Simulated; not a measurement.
# One crystal, many levels of theory: HfS2/HfS2/HfS2 (1T multilayer)

Wanted: a ladder of band gaps for HfS2/HfS2/HfS2 (1T multilayer), from density functionals to G0W0.

Method: density functionals, hybrids and G0W0, plane waves, PAW.

This is a report of a sequence of runs, with most program output left out.

### Step 1. The starting structure

The cell holds 9 atoms: 3 Hf and 6 S. Its edges and angles: a = 3.614 Å, b = 3.614 Å, c = 52.100 Å, α = 90.0°, β = 90.0°, γ = 120.0°. Regions: layer 1 (HfS2), 3 atoms (1 Hf and 2 S); layer 2 (HfS2), 3 atoms (1 Hf and 2 S); layer 3 (HfS2), 3 atoms (1 Hf and 2 S). Vacuum lies along c.

The structure was relaxed with PBE-D3(BJ). At the settings of the band run the largest force is still 0.09 eV/Å. The runs that relaxed it are not among those shown. Spin-orbit coupling is left out unless a step names it. The Coulomb interaction is cut off across the vacuum.

The logs state that the PAW files were generated under PBE.

### Step 2. PBE on the 6×6×1 mesh

Levels along a band path and on the mesh show where this functional puts the band edges.

This step: DFT, PBE, plane waves, PAW; PAW set soft_1.

input.yaml

```yaml
crystal:
  lattice:
    - [3.6143115939, 0.0, 0.0]
    - [-1.8071557969, 3.1300856575, 0.0]
    - [0.0, 0.0, 52.1]
  atoms:
    - { symbol: Hf, position: [0.0, 0.0, 0.3890936916] }
    - { symbol: S, position: [0.3333333333, 0.6666666667, 0.4169792864] }
    - { symbol: S, position: [0.6666666667, 0.3333333333, 0.3611506974] }
    - { symbol: Hf, position: [0.0, 0.0, 0.5] }
    - { symbol: S, position: [0.3333333333, 0.6666666667, 0.5278709897] }
    - { symbol: S, position: [0.6666666667, 0.3333333333, 0.4721290103] }
    - { symbol: Hf, position: [0.0, 0.0, 0.6109063084] }
    - { symbol: S, position: [0.3333333333, 0.6666666667, 0.6388493026] }
    - { symbol: S, position: [0.6666666667, 0.3333333333, 0.5830207136] }
  periodic: [true, true, false]
kpoints:
  mp_grid: { grid: [6, 6, 1] }
  band_path:
    path:
      - [0, 0, 0]
      - [0.5, 0, 0]
      - [0.3333333333333, 0.3333333333333, 0]
      - [0, 0, 0]
    npoints: 10
hamiltonian:
  xc: pbe
  pseudopotentials: { kind: paw, paw: { folder: soft_1 } }
scf:
  occupations: { method: fermi_dirac, width: 0.02 }
  n_extra_bands: 7
output:
  eigenvalues: true
  forces: true
  stress: true
  write_density: true
  write_potential: true
  elf: true
  volumetric_format: npy
```

Started as:

```console
dft run input.yaml --threads 3 --pin off --max-ram 92160MiB --backend cuda --events-out ev --progress --plain --runs-dir out --devices 1 --max-vram 13GiB
```

Wall time 7.7 s (1 × NVIDIA H100 80GB HBM3 (shared by 6 runs) with 3 threads of AMD EPYC 7R13 (Zen 3), shared host); peak memory 1.2 GiB; 9 s of CPU time.

Numbers from this step:

| Quantity | Value |
| --- | --- |
| filled bands | 57 |
| gap | 1.103 eV |
| valence top at | Γ |
| conduction bottom at | M |
| least direct gap | 1.915 eV |
| cell height | 52.10 Å |
| thickness between outer atoms | 14.47 Å |
| ionisation potential (top face) | 6.313 eV |
| electron affinity (top face) | 5.210 eV |

Over mesh and path the gap is 1.103 eV, from k = Γ to k = (0.500, 0.000, 0.000). The least direct gap found is 1.915 eV, at k = (0.250, 0.000, 0.000). The program's warnings for this run: xc potential rough in thin density.

### Step 3. PBE+SOC on the 6×6×1 mesh

This run has two-component orbitals with spin-orbit coupling.

This step: DFT, PBE with spin-orbit coupling, plane waves, PAW; PAW set soft_1.

Edit input.yaml of step 2 so:

```diff
@@ -20,13 +20,16 @@
     path:
-      - [0, 0, 0]
-      - [0.5, 0, 0]
-      - [0.3333333333333, 0.3333333333333, 0]
-      - [0, 0, 0]
-    npoints: 10
+      - [0.0, 0.0, 0.0]
+      - [0.5, 0.0, 0.0]
+      - [0.3333333333, 0.3333333333, 0.0]
+      - [0.25, 0.0, 0.0]
+    npoints: 1
 hamiltonian:
   xc: pbe
-  pseudopotentials: { kind: paw, paw: { folder: soft_1 } }
+  pseudopotentials: { kind: paw_fr, paw: { folder: soft_1 } }
 scf:
   occupations: { method: fermi_dirac, width: 0.02 }
-  n_extra_bands: 7
+  n_extra_bands: 14
+magnetization:
+  noncollinear: true
+  spin_orbit: true
 output:
@@ -35,5 +38 @@
   stress: true
-  write_density: true
-  write_potential: true
-  elf: true
-  volumetric_format: npy
```

Run time: 9.5 s. Hardware: 1 × NVIDIA H100 80GB HBM3 (shared by 6 runs) with 3 threads; peak memory 1.3 GiB; 15 s of CPU time.

Numbers from this step:

```yaml
gap: 1.040 eV
valence_top_at: Γ
conduction_bottom_at: M
least_direct_gap: 1.910 eV
cell_height: 52.10 Å
thickness_between_outer_atoms: 14.47 Å
ionisation_potential_top_face: 6.244 eV
electron_affinity_top_face: 5.204 eV
```

Over mesh and listed points the gap is 1.040 eV, from k = Γ to k = (0.500, 0.000, 0.000). The least direct gap found is 1.910 eV, at k = Γ. PBE+SOC against PBE: 1.040 − 1.103 = −0.063 eV, with the same mesh, set of files (read in its fully relativistic form for the spin-orbit run) and cutoff, and both edges at the same k points. The spin-orbit run sees mesh and listed points alone, so its gap is an upper bound: the coupling can move an edge off these points, and the change over the zone, its sign included where it is small, is not known.

### Step 4. HSE06 on the 6×6×1 mesh

HSE06 mixes in a quarter of exact exchange at short range.

This step: DFT, HSE06, plane waves, PAW; PAW set soft_1.

Edit input.yaml of step 3 so:

```diff
@@ -26,13 +26,8 @@
 hamiltonian:
-  xc: pbe
-  pseudopotentials: { kind: paw_fr, paw: { folder: soft_1 } }
+  xc: hse06
+  pseudopotentials: { kind: paw, paw: { folder: soft_1 } }
 scf:
-  occupations: { method: fermi_dirac, width: 0.02 }
-  n_extra_bands: 14
-magnetization:
-  noncollinear: true
-  spin_orbit: true
+  occupations: { method: fixed }
+  n_extra_bands: 7
 output:
   eigenvalues: true
-  forces: true
-  stress: true
```

It took 53 s on 1 × NVIDIA H100 80GB HBM3 (shared by 6 runs) with 3 threads; peak memory 1.9 GiB; 76 s of CPU time.

Numbers from this step:

```yaml
gap: 1.933 eV
valence_top_at: Γ
conduction_bottom_at: M
least_direct_gap: 2.833 eV
ionisation_potential_top_face: 6.956 eV
electron_affinity_top_face: 5.023 eV
exact_exchange_fraction: 0.25
```

Over mesh and listed points the gap is 1.933 eV, from k = Γ to k = (0.500, 0.000, 0.000). The least direct gap found is 2.833 eV, at k = (0.250, 0.000, 0.000). HSE06 against PBE: 1.933 − 1.103 = +0.830 eV, with the same mesh, files and cutoff, and both edges at the same k points.

### Step 5. G0W0@PBE, 6×6×1 mesh, 783 empty bands, screening to 70 eV, PAW set soft_1 files

G0W0 replaces the xc potential by a self-energy built once from the orbitals of the start. Levels are corrected in the window of bands that the input names, at points of the mesh.

This step: G0W0 on PBE, plane waves, PAW; PAW set soft_1.

Edit input.yaml of step 4 so:

```diff
@@ -18,11 +18,4 @@
   mp_grid: { grid: [6, 6, 1] }
-  band_path:
-    path:
-      - [0.0, 0.0, 0.0]
-      - [0.5, 0.0, 0.0]
-      - [0.3333333333, 0.3333333333, 0.0]
-      - [0.25, 0.0, 0.0]
-    npoints: 1
 hamiltonian:
-  xc: hse06
+  xc: pbe
   pseudopotentials: { kind: paw, paw: { folder: soft_1 } }
@@ -30,4 +23,8 @@
   occupations: { method: fixed }
-  n_extra_bands: 7
-output:
-  eigenvalues: true
+  convergence: { dr2_threshold: 1.0e-10 }
+gw:
+  n_empty_bands: 783
+  ecut_chi: 70.0
+  qp_bands: [v3, c3]
+  qp_kpoints: band_edges
+  screening: { model: contour_deformation }
```

Run time: 42 s. Hardware: 1 × NVIDIA H100 80GB HBM3 (shared by 6 runs) with 3 threads; peak memory 3.1 GiB.

Numbers from this step:

```yaml
bands_summed: 840
plane_waves_in_the_screening_matrix: 845
g0w0_gap_over_the_corrected_points: 1.969 eV
k_of_the_valence_top: 0, 0, 0
k_of_the_conduction_bottom: 0, -0.5, 0
starting_gap_on_the_mesh: 1.103 eV
z_at_the_valence_top: 0.7399
z_at_the_conduction_bottom: 0.7512
least_direct_g0w0_gap_over_the_corrected_points: 2.867 eV
```

Over 4 of 7 irreducible mesh points the G0W0 gap is 1.969 eV, from k = Γ to k = (0.000, -0.500, 0.000). The PBE gap of this run on the mesh is 1.103 eV. The two states that bound the G0W0 gap lie that far apart at the start, so the correction of the gap is 1.969 − 1.103 = +0.866 eV. The program's warnings for this run: eigensolver not converged.

### Step 6. All levels together

Each gap is the least one over the points named; times are wall times on shared hosts, not benchmarks. A G0W0 time includes the run's own self-consistent start. Runs with listed points see these and the mesh alone, so an edge that moves elsewhere is missed. Rows marked * are further runs, not shown as steps, whose inputs differ from the G0W0 step on the same start in the columns given; solver thresholds can differ too. Symmetry makes (0.500, 0.000, 0.000) and (0.000, -0.500, 0.000) one point.

| level | mesh | files, cutoff | bands summed, screening | points | gap (eV) | valence top | conduction bottom | least direct gap (eV) | time |
| --- | --- | --- | --- | --- | --- | --- | --- | --- | --- |
| PBE | 6×6×1 | soft_1 PAW, 420 eV | - | mesh and path | 1.103 | Γ | (0.500, 0.000, 0.000) | 1.915 | 7.7 s |
| PBE+SOC | 6×6×1 | soft_1 PAW, 420 eV | - | mesh and listed points | 1.040 | Γ | (0.500, 0.000, 0.000) | 1.910 | 9.5 s |
| HSE06 | 6×6×1 | soft_1 PAW, 420 eV | - | mesh and listed points | 1.933 | Γ | (0.500, 0.000, 0.000) | 2.833 | 53 s |
| G0W0@PBE* | 6×6×1 | soft_1 PAW, 420 eV | 370, 38 eV | 4 of 7 irreducible mesh points | 1.898 | Γ | (0.000, -0.500, 0.000) | 2.832 | 35 s |
| G0W0@PBE | 6×6×1 | soft_1 PAW, 420 eV | 840, 70 eV | 4 of 7 irreducible mesh points | 1.969 | Γ | (0.000, -0.500, 0.000) | 2.867 | 42 s |

### Step 7. Outcome

```yaml
pbe_over_mesh_and_path: 1.103 eV
pbe_soc_over_mesh_and_listed_points: 1.040 eV
hse06_over_mesh_and_listed_points: 1.933 eV
g0w0_pbe_840_bands_6x6x1_over_4_of_7_irreducible_mesh_points: 1.969 eV
known_limits: finite bands, screening cutoff and k mesh; no spin-orbit coupling in G0W0; screening cutoff under 40 eV in some runs
```

What this shows: The rows run from 1.040 eV (PBE+SOC) to 1.969 eV (G0W0@PBE (840 bands, 6×6×1)). They differ in bands and screening cutoff of G0W0 and the points over which the gap was sought as well as in level, so only pairs that share these are like for like. PBE+SOC against PBE: 1.040 − 1.103 = −0.063 eV, with the same mesh, set of files (read in its fully relativistic form for the spin-orbit run) and cutoff, and both edges at the same k points. The spin-orbit run sees mesh and listed points alone, so its gap is an upper bound: the coupling can move an edge off these points, and the change over the zone, its sign included where it is small, is not known. HSE06 against PBE: 1.933 − 1.103 = +0.830 eV, with the same mesh, files and cutoff, and both edges at the same k points. G0W0@PBE (840 bands, 6×6×1) moves the gap of its own start on the mesh by 1.969 − 1.103 = +0.866 eV, between the same two levels. Both edges that PBE shows over mesh and path lie at k points where levels were corrected. Levels at other points were not corrected, so a lower G0W0 gap elsewhere in the zone is not ruled out. What spin-orbit coupling does to the G0W0 levels was not computed, so no sum with the G0W0 gap is formed. For G0W0@PBE: from 370 bands and 38 eV to 840 bands and 70 eV the gap moves by 1.969 − 1.898 = +0.071 eV; bands and screening cutoff rise together, so their parts are not told apart. Two runs can't test a law of convergence, so the limit is not known. For G0W0@PBE (840 bands, 6×6×1): the program's warnings for this run: eigensolver not converged. The G0W0 runs are scalar-relativistic. No pair of G0W0 runs that differ in the mesh alone is shown (6×6×1 is a supercell whose nearest images lie 22 Å apart), so the error from the mesh is not known here. G0W0 is shown with one set of atomic data (soft_1 PAW), so the error from the files is not known here. A screening cutoff under 40 eV is crude: G0W0@PBE with 370 bands at 38 eV.

[Paths, hosts, dates, memory and timing lines, banners, echoed tables and standing remarks are left out of the program output.]

[Logs are printed without paths, hosts, clocks, repeated set-up lines and the standing remarks that a program may print on its own settings, such as how far it seeks lower states.]

[Runs of the session that timed out or met a known fault of the program may be left out.]

[Cells called generated may have been cut or substituted from an entry of the Crystallography Open Database or the Materials Project.]

[Hosts, paths, dates, database ids (printed as entryN), source tags and the programs' standing remarks are cut or masked in the printed files.]
